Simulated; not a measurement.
# Σ11 (113) boundary in fcc Ni: structure and resistance, part 2 of 3

Wanted: what the Σ11 (113) boundary in fcc Ni costs an interconnect.

unnamed code; plane-wave DFT, LDA, PAW files, collinear spin; relaxation of a bicrystal slab with its lowest layers held; PAW set soft_1 (the session's first sound run).

So far. Step 2 (Relaxing the bicrystal): The largest force component on a free atom ends at 0.0076 eV/Å, under the tolerance of 0.03, after 8 steps.

**3. Transmission across the boundary**

Bulk layers of each grain are laid under and over the relaxed boundary, and a lead is named in the middle of each, away from the free faces. The mesh across the current, 26×26, is finer than the density's, because channels open and close sharply across the zone. Energies from -0.27 to 0.27 eV in steps of 0.036 eV cover the slope of the Fermi function at 300 K, so the program can form a conductance.

This step: plane-wave DFT, LDA, PAW files, collinear spin; ballistic transport by layer matching (Landauer), zero bias; boundary relaxed in a short slab, bulk layers laid on; PAW set soft_1.

System of this step: Σ11 (113) boundary in fcc Ni. The cell holds 40 atoms: 40 Ni. Its edges and angles: a = 2.492 Å, b = 4.316 Å, c = 48.986 Å, α = 90.0°, β = 90.0°, γ = 73.2°. It derives from Ni. Regions: lower grain, 16 atoms (16 Ni); boundary, 11 atoms (11 Ni); upper grain, 13 atoms (13 Ni). Vacuum lies along c.

input.yaml

```yaml
crystal:
  lattice:
    - [2.4918442969, 0.0, 0.0]
    - [1.2459221485, 4.1322562844, 0.0]
    - [0.0, 0.0, 48.9855056372]
  atoms:
    - { symbol: Ni, position: [5.7272727274, -11.4545454545, 0.0816568074], spin: 1.0 }
    - { symbol: Ni, position: [5.4545454547, -10.9090909091, 0.1033474272], spin: 1.0 }
    - { symbol: Ni, position: [5.181818182, -10.3636363636, 0.125038047], spin: 1.0 }
    - { symbol: Ni, position: [4.9090909092, -9.8181818182, 0.1467286668], spin: 1.0 }
    - { symbol: Ni, position: [4.6363636365, -9.2727272727, 0.1684192866], spin: 1.0 }
    - { symbol: Ni, position: [4.3636363638, -8.7272727273, 0.1901099064], spin: 1.0 }
    - { symbol: Ni, position: [4.090909091, -8.1818181818, 0.2118005262], spin: 1.0 }
    - { symbol: Ni, position: [3.8181818183, -7.6363636364, 0.233491146], spin: 1.0 }
    - { symbol: Ni, position: [3.5454545455, -7.0909090909, 0.2551817658], spin: 1.0 }
    - { symbol: Ni, position: [3.2727272728, -6.5454545455, 0.2768723856], spin: 1.0 }
    - { symbol: Ni, position: [3.0000000001, -6.0, 0.2985630054], spin: 1.0 }
    - { symbol: Ni, position: [2.7272727273, -5.4545454546, 0.3202536252], spin: 1.0 }
    - { symbol: Ni, position: [2.4545454546, -4.9090909091, 0.341944245], spin: 1.0 }
    - { symbol: Ni, position: [2.1818181819, -4.3636363637, 0.3636348648], spin: 1.0 }
    - { symbol: Ni, position: [1.9090909091, -3.8181818182, 0.3853254846], spin: 1.0 }
    - { symbol: Ni, position: [1.6363636364, -3.2727272728, 0.4070161044], spin: 1.0 }
    - { symbol: Ni, position: [0.3636363636, 0.2727272727, 0.4287067242], spin: 1.0 }
    - { symbol: Ni, position: [0.088324587, 0.823350826, 0.4485926448], spin: 1.0 }
    - { symbol: Ni, position: [0.8122275087, 0.3755449827, 0.469023107], spin: 1.0 }
    - { symbol: Ni, position: [0.5347716485, 0.9304567031, 0.4900988193], spin: 1.0 }
    - { symbol: Ni, position: [0.2589497276, 0.4821005448, 0.5091471593], spin: 1.0 }
    - { symbol: Ni, position: [-0.0149766543, 0.0299533085, 0.5319747954], spin: 1.0 }
    - { symbol: Ni, position: [0.2591354719, 0.4817290563, 0.5552752341], spin: 1.0 }
    - { symbol: Ni, position: [0.534309562, 0.931380876, 0.5737855487], spin: 1.0 }
    - { symbol: Ni, position: [0.8131568713, 0.3736862573, 0.5954923729], spin: 1.0 }
    - { symbol: Ni, position: [0.0882377111, 0.8235245778, 0.6149953794], spin: 1.0 }
    - { symbol: Ni, position: [0.3659814566, 0.2680370868, 0.6363651352], spin: 1.0 }
    - { symbol: Ni, position: [1.6387087293, -3.2774174586, 0.658055755], spin: 1.0 }
    - { symbol: Ni, position: [1.9114360021, -3.8228720041, 0.6797463748], spin: 1.0 }
    - { symbol: Ni, position: [2.1841632748, -4.3683265496, 0.7014369946], spin: 1.0 }
    - { symbol: Ni, position: [2.4568905475, -4.913781095, 0.7231276144], spin: 1.0 }
    - { symbol: Ni, position: [2.7296178203, -5.4592356405, 0.7448182342], spin: 1.0 }
    - { symbol: Ni, position: [3.002345093, -6.0046901859, 0.766508854], spin: 1.0 }
    - { symbol: Ni, position: [3.2750723658, -6.5501447314, 0.7881994738], spin: 1.0 }
    - { symbol: Ni, position: [3.5477996385, -7.0955992768, 0.8098900936], spin: 1.0 }
    - { symbol: Ni, position: [3.8205269112, -7.6410538223, 0.8315807134], spin: 1.0 }
    - { symbol: Ni, position: [4.093254184, -8.1865083677, 0.8532713332], spin: 1.0 }
    - { symbol: Ni, position: [4.3659814567, -8.7319629132, 0.874961953], spin: 1.0 }
    - { symbol: Ni, position: [4.6387087294, -9.2774174586, 0.8966525728], spin: 1.0 }
    - { symbol: Ni, position: [4.9114360022, -9.8228720041, 0.9183431926], spin: 1.0 }
magnetization:
  spin_polarized: true
kpoints:
  mp_grid: { grid: [11, 11, 1] }
hamiltonian:
  xc: lda
  pseudopotentials: { kind: paw, paw: { folder: soft_1 }, xc_functional: pbe }
scf:
  occupations: { method: fermi_dirac, width: 0.1 }
output:
  transmission:
    leads: [[9, 10], [32, 33]]
    kmesh: [26, 26]
    e_range: [-0.27, 0.27]
    de: 0.036
  write_potential: true
  write_density: true
  volumetric_format: npy
  elf: true
```

Started as:

```sh
> dft run input.yaml --threads 4 --pin off --max-ram 15360MiB --backend cpu --events-out ev --progress --plain --runs-dir out
```

Numbers of over 12 decimals in the logs are rounded to 6 here.

Log:

```text
[...]
Crystal: 40 atoms, lattice volume = 504.401 Å³
Basis set: ecut = 420 eV, 9815 PW (Γ)
Bands: 456, of which v1, the nominal top of the filled ones, is band 360 counted from 1 (359 counted from 0)
Symmetry: 2 space group operations
[...]
k-points: 36 of 121 (time reversal used)
[...]
Starting moments: Σ|m| = 40 μB on 40 of 40 sites
[...]
SCF iter   1: F=—  HF=-230903.902887 eV  |F-HF|=—  |Δ(HF+E_count)|=         —  Δρ=5.53e-2 (↑5.53e-2 ↓4.83e-2)  dr2=7.45e1  dr2_m=1.12e0  M=32.463 μB ∫|m|=34.152 μB  β_m=0.30  ethr=3.10e-3  ⟨swp⟩=13.3  Hψ=159305  notcnv=0  defer=3713
[...]
SCF iter  18: F=-230930.323075 eV  HF=-230930.323075 eV  |F-HF|=1.14e-8  |Δ(HF+E_count)|=   1.46e-8  Δρ=9.20e-7 (↑5.27e-7 ↓9.20e-7)  dr2=1.24e-8  dr2_m=2.46e-10  M=24.097 μB ∫|m|=26.560 μB  ethr=1.73e-12  ⟨swp⟩=37.1  Hψ=183685  notcnv=0
SCF 1 converged in 18 iterations: F = -230930.323075 eV  dr2 = 1.24e-8
[...]
transmission: 1318 of 13176 steps passed
transmission: 2642 of 13176 steps passed
[...]
transmission: 13176 of 13176 steps passed
some or all of what a close reads of its open shells is tried by no SCF: some or all of their fillings by name were not asked, since the model of its bands would take too long in so large a cell. Whether a lower state lies along it is not known (a run that goes on reads the state that it goes on from)
SCF converged after 18 iterations
the last check of whether an eigenvalue changes by more than its tolerance under the output density was not made (no_room)
Magnetization: 24.0972 μB (372.0486 up, 347.9514 down)
Absolute magnetization: 26.5904 μB (∫|ρ↑−ρ↓|, with the PAW one-centre terms)
[...]
Per-site moments (μB) at R_I (Å): [(0.753311, 1.027886), (0.692331, 1.027886), (0.625791, 1.027886), (0.643402, 1.027886), (0.628693, 1.027886), (0.635689, 1.027886), (0.618671, 1.027886), (0.623409, 1.027886), (0.624318, 1.027886), (0.621965, 1.027886), (0.626208, 1.027886), (0.622500, 1.027886), (0.622878, 1.027886), (0.622461, 1.027886), (0.615785, 1.027886), (0.616400, 0.998376), (0.611467, 0.979037), (0.600040,  [...]
Free energy (F): -230930.323075 eV
[...]
Internal energy: -230928.020741 eV  (E = F + TS)
E sigma→0 (E₀):  -230929.171908 eV
Entropy (-TS):   -2.302334 eV (-57.558 meV/atom)
Fermi energy:    14.412309 eV
[...]
--- Band table (eV; the first three rows and the last of 72) ---
  k-point 0 ↑: bands = [... 356 lower, 13.7544, 13.7770, 13.7975, 13.8097, 13.8145, 13.8226, 13.8408, 13.8578, ... 92 higher]
  k-point 1 ↑: bands = [... 356 lower, 13.7702, 13.7808, 13.7886, 13.7974, 13.8237, 13.8332, 13.8492, 13.8617, ... 92 higher]
  k-point 2 ↑: bands = [... 356 lower, 13.7268, 13.7442, 13.7712, 13.8048, 13.8284, 13.8467, 13.8637, 13.8690, ... 92 higher]
  k-point 35 ↓: bands = [... 356 lower, 14.7181, 14.7248, 14.7719, 14.7720, 15.5900, 15.6165, 15.7291, 15.7422, ... 92 higher]
--- Transmission ---
  basis      : 93 plane waves across, 36 finite elements along
  points     : 183, standing for a mesh of 26 x 26
  filling    : by the input's occupations and mesh, since the crystals that have channels conduct as metals do. If one of these is a semiconductor, that mesh has misplaced its level
  energies   : 16 from -0.270000 to 0.270000 eV about the Fermi level, 0.036000 eV apart; the leads are filled to 0.000000 eV, and channels, transmission and decay are at 0.018000 eV
  crystal 0  : Ni2, at the sites [9, 10], period 2.1251 Å, over 18.06 Å; its Hamiltonian steps by up to 6.1 meV
    offset         : up to 0.0000 Å between an atom of the period and one for which it stands
    filled         : 14.6 meV under the level at which it is neutral
    channels       : 1.300296e0 up, 3.807692e0 down
    conductance    : 1.8898e15 S/m² at 300 K; may be off by some 0.0 % by where its bands' edges are placed, 1.2 % from the k-mesh, 0.8 % from the distance to neutral
    slowest decay  : 0.0523 /Å at (-0.4615, 0.0769)
[...]
filled         : 14.4 meV under the level at which it is neutral
    channels       : 1.300296e0 up, 3.813609e0 down
[...]
slowest decay  : 0.0530 /Å at (-0.4615, 0.0769)
  junction   : crystal 0 to crystal 1, 13.03 to 37.02 Å
    transmission   : 1.207060e0 up, 2.579901e0 down
    conductance    : 1.3885e15 S/m² at 300 K (1.3991e15 on every other point, 1.3882e15 on every other energy)
    error estimate : 0.0 % from the energy spacing and 3.2 % from band edges of the leads and from resonances (wavevectors taken as independent; lower de), 1.2 % from the k-mesh, 7.3 % from the steps of its leads' Hamiltonians or their offsets (lay more layers), 0.5 % from the distance to neutral
    resistance     : 1.0823e-4 Ω µm² beyond half of each lead's own
```

It took 81 min on 4 threads of Arm Neoverse V1, shared host; peak memory 9.8 GiB.

Reading the cycles: dr2 is the Hartree energy of the density residual (eV), the measure of convergence; HF is the Harris–Foulkes estimate of the energy, which meets the free energy F at convergence.

Numbers from this step:

| Quantity | Value |
| --- | --- |
| free energy | -230930.3231 eV |
| energy at zero smearing | -230929.1719 eV |
| Fermi energy | 14.41 eV |
| magnetization | 24.10 μB |
| absolute magnetization | 26.59 μB |
| cell area | 10.30 Å² |
| step of the lead's potential | 6.1 meV |
| ballistic conductance of the lead | 1.89e15 S/m² |
| estimated errors of the lead's conductance | 0, 1.2, 0.8 % (band edges, k-mesh, distance from neutral) |
| lead conductance per cell | 2.511 G₀ |
| step of the upper lead's potential | 8.3 meV |
| ballistic conductance of the upper lead | 1.89e15 S/m² |
| conductance of the junction | 1.39e15 S/m² |
| junction conductance per cell | 1.845 G₀ |
| estimated errors of the junction's conductance | 0, 3.2, 1.2, 7.3, 0.5 % (energy step, band edges, k-mesh, leads' steps, distance from neutral) |
| area resistance that the stack adds (contact term taken off, spin by spin) | 0.1082 fΩ m² |

Per spin. Transmission, zone mean against energy, zero at the Fermi level:

```tsv
energy (eV)	T up	T down
-0.270	1.07	1.90
-0.234	1.09	1.99
-0.198	1.13	2.05
-0.162	1.15	2.11
-0.126	1.15	2.21
-0.090	1.16	2.28
-0.054	1.18	2.37
-0.018	1.19	2.49
0.018	1.21	2.58
0.054	1.21	2.56
0.090	1.22	2.40
0.126	1.23	2.18
0.162	1.26	1.94
0.198	1.28	1.65
0.234	1.29	1.52
0.270	1.31	1.49
```

Per spin. The open channels, zone mean by energy, zero at the Fermi level:

```tsv
energy (eV)	lead up	upper lead up	lead down	upper lead down
-0.270	1.16	1.16	3.17	3.18
-0.234	1.20	1.19	3.24	3.25
-0.198	1.22	1.22	3.28	3.28
-0.162	1.24	1.24	3.35	3.35
-0.126	1.24	1.24	3.38	3.38
-0.090	1.25	1.25	3.42	3.43
-0.054	1.26	1.26	3.56	3.56
-0.018	1.28	1.28	3.69	3.69
0.018	1.30	1.30	3.81	3.81
0.054	1.32	1.32	3.88	3.88
0.090	1.30	1.30	3.83	3.83
0.126	1.32	1.32	3.64	3.63
0.162	1.34	1.34	3.24	3.23
0.198	1.36	1.36	2.67	2.66
0.234	1.36	1.36	2.27	2.27
0.270	1.38	1.38	2.03	2.03
```

Transmission over k1 and k2. At -0.0180 eV from the Fermi level (the log's summary may quote the solved energy on the other side of it), spin up.

Values, 12 rows by 16 columns, each cell a mean:
```
0.05 0.16 1.30 1.94 1.96 1.92 1.88 1.86 1.80 1.93 1.92 1.74 1.11 0.98 0.95 0.58
0.00 0.29 1.92 1.94 1.95 1.93 1.92 1.94 1.95 1.93 1.82 1.01 0.96 0.98 0.94 0.39
0.00 0.30 1.93 1.97 1.96 1.94 1.92 1.94 1.96 1.83 1.07 0.95 0.97 0.98 0.97 0.36
0.00 0.18 1.20 1.21 1.20 1.37 1.68 1.95 1.97 1.56 0.94 0.95 0.97 0.98 0.98 0.38
0.00 0.36 0.98 0.97 0.96 0.94 1.06 1.77 1.93 1.16 0.94 0.96 0.97 0.98 0.96 0.41
0.26 0.75 0.98 0.97 0.96 0.95 0.94 1.23 1.59 0.97 0.94 0.95 0.97 0.98 0.94 0.57
0.19 0.73 0.98 0.98 0.96 0.95 0.95 1.24 1.92 1.20 0.94 0.95 0.96 0.98 0.94 0.40
0.00 0.73 0.98 0.98 0.97 0.95 0.97 1.61 1.97 1.77 1.07 0.96 0.97 0.98 0.76 0.00
0.00 0.76 0.98 0.98 0.96 0.94 1.15 1.93 1.97 1.94 1.91 1.67 1.67 1.68 1.24 0.00
0.00 0.69 0.98 0.97 0.96 1.07 1.67 1.95 1.95 1.93 1.92 1.94 1.96 1.94 1.49 0.00
0.12 0.72 0.98 0.97 0.99 1.60 1.92 1.94 1.94 1.92 1.90 1.94 1.96 1.96 1.24 0.00
0.27 0.77 0.98 1.12 1.75 1.93 1.92 1.87 1.31 1.86 1.90 1.94 1.94 1.32 0.87 0.25
```
Columns: k1 (b1) from -0.5 to 0.462; rows upwards: k2 (b2) from -0.5 to 0.462.

Open channels over k1 and k2. At -0.0180 eV from the Fermi level (the log's summary may quote the solved energy on the other side of it), spin up.

Ten even steps from '0' (0.00) to '9' (2.00):
```
50055999999999999999555555
00059999999999999995555555
00099999999999999955555555
00099999999999999955555550
00099999999999999555555550
00099999999999995555555590
00099999999999995555555590
00055555599999995555555590
00055555555999955555555590
00055555555999955555555550
00555555555599955555555555
55555555555599555555555555
55555555555559555555555555
55555555555559955555555555
05555555555599955555555550
00555555555599995555555500
00955555555599995555555500
00955555555999999955555500
00955555555999999999999900
00955555555999999999999900
00555555559999999999999900
00555555599999999999999900
05555555599999999999999900
05555555999999999999999500
55555559999999999999995500
55555599999995999999955555
```
Columns: k1 (b1) from -0.5 to 0.462; rows upwards: k2 (b2) from -0.5 to 0.462.

Transmission over k1 and k2. At -0.0180 eV from the Fermi level (the log's summary may quote the solved energy on the other side of it), spin down.

Ten even steps from '0' (0.37) to '9' (4.39):
```
65677666665699985666646745
55675666665699985666655434
44685756665899984666456622
12467756665899856666556321
11377766665887766664555111
00365666664577476654443321
01485666666647776634412311
12677666666775433411112311
14676466666744443222222321
45676546666344443222212311
55675554563443332322113122
66446554343435552221445324
65366544123355533214456635
64235441222555343434556446
52213112232333443654555765
41132122223444436666456765
11232222223444476666646764
11132111143345776666667762
01132144366777466666665841
01233444566747754666665630
11115554666677885666677731
11236556666589985666577642
42266546664899985666575864
54345566665899965666665765
65476466665899965666667765
66676666665699965666666766
```
Columns: k1 (b1) from -0.5 to 0.462; rows upwards: k2 (b2) from -0.5 to 0.462.

Open channels over k1 and k2. At -0.0180 eV from the Fermi level (the log's summary may quote the solved energy on the other side of it), spin down.

Ten even steps from '_' (1.00) to '@' (7.00):
```
++++**%%**++++++++++++**%%%%%%**++++++++++--**%%++++
++++**%%++++++++++++++**%%%%%%**++++++++++--++++++++
++++**@@++**++++++++++**%%%%****--++++++----++**----
..--++%%****++++++++++********++++++++++----++----..
....--******++++++++++****++++++++++++------++......
..----%%++++++++++++--++++++--++++++++----------..__
....++@@++++++++++++++++--++++++++++------..----____
..--**%%**++++++++++++++++--------++........----____
..++**%%**--++++++++++++------------........----....
++++**%%**----++++++++------------..........----....
++++**%%++------++++--------------..........--..----
++++++++++--------++------++++++--......----++----++
++++++**++------..------++++++------..------++**++++
++++----++----......--++++++------++--------++++++++
++----..--..........--------------++++------++%%**++
++....----..........------------++++++++----**%%**++
......----........------------++++++++++++--**%%**++
..____----........++--------++++++++++++++++**%%**--
..____----..------++++++++++--++++++++++++++++@@++..
..__..----------++++++++--++++++--++++++++++++%%----
........++------++++++++++++****++++++++++******--..
....----++----++++++++++********++++++++++****%%++--
++----**++----++++++--****%%%%**++++++++++**++@@**++
++++++++++--++++++++++**%%%%%%**++++++++++++++%%**++
++++++%%**--++++++++++**%%%%%%**++++++++++++**%%**++
++++**%%**++++++++++++**%%%%%%**++++++++++++**%%**++
```
Columns: k1 (b1) from -0.5 to 0.462; rows upwards: k2 (b2) from -0.5 to 0.462.

Slowest decay crystal 1 over k1 and k2. At -0.0180 eV from the Fermi level (the log's summary may quote the solved energy on the other side of it), spin up.

Ten even steps from '_' (0.000) to '@' (0.272):
```
__::--______________________________________________
--**++______________________________________________
++##++______________________________________________
####++____________________________________________..
@@%%++____________________________________________==
@@@@++____________________________________________**
@@%%++____________________________________________##
@@##++____________________________________________**
####++____________________________________________==
++**--____________________________________________..
--::________________________________________________
____________________________________________________
____________________________________________________
____________________________________________________
--________________________________________________::
++..____________________________________________--**
##==____________________________________________++##
@@**____________________________________________++##
@@##____________________________________________++%%
@@**____________________________________________++@@
@@==____________________________________________++%%
##..____________________________________________++##
++______________________________________________++##
--______________________________________________++**
________________________________________________--::
____________________________________________________
```
Columns: k1 (b1) from -0.5 to 0.462; rows upwards: k2 (b2) from -0.5 to 0.462.

Spin density in the cb plane at fractional x = 0.259, with atoms of Ni within 0.2 Å of it.

Values in units of 1e-1 e/Å³, 6 rows by 16 columns, each cell a mean:
```
-0.1  0.0  0.0  0.0  0.5  0.1  0.3  0.2  0.8  0.8  0.0  0.0  0.0  0.0  0.0  0.0
 0.0  3.1  0.3  0.0  0.0  0.0  0.0  0.0  1.4  1.3  0.0  0.0  0.0  0.0  0.0  0.0
 0.0  5.8  0.6 -0.1  0.0  2.9  1.1 -0.1  0.0  0.0  0.0 -0.1  0.0  0.0  0.0  0.0
-0.1  0.1  0.0 -0.1  0.0  5.8  2.3 -0.1 -0.1  1.1  1.5 -0.1  0.0  0.0  0.0  0.0
 0.1  0.0  0.8  0.1  0.0  0.1  0.0  0.0  0.0  2.2  2.9  0.0  0.1  0.0  0.0  0.0
 0.1  0.0  1.6  0.3  0.3  0.1  0.1  0.1  0.0  0.0  0.0  0.0  0.1  0.0  0.0  0.0
```
Columns run along c (16.0 Å, from fractional 0.67 to 1.00 of the cell), rows up along b (4.3 Å). Atoms in or near the plane, at fractional coordinates: Ni at (0.70, 0.63), Ni at (0.79, 0.45).

(Part 2 of 3 ends here.)

[Logs are printed without paths, hosts, clocks, repeated set-up lines and the standing remarks that a program may print on its own settings, such as how far it seeks lower states.]

[Hosts, paths, dates, database ids (printed as entryN), source tags and the programs' standing remarks are cut or masked in the printed files.]
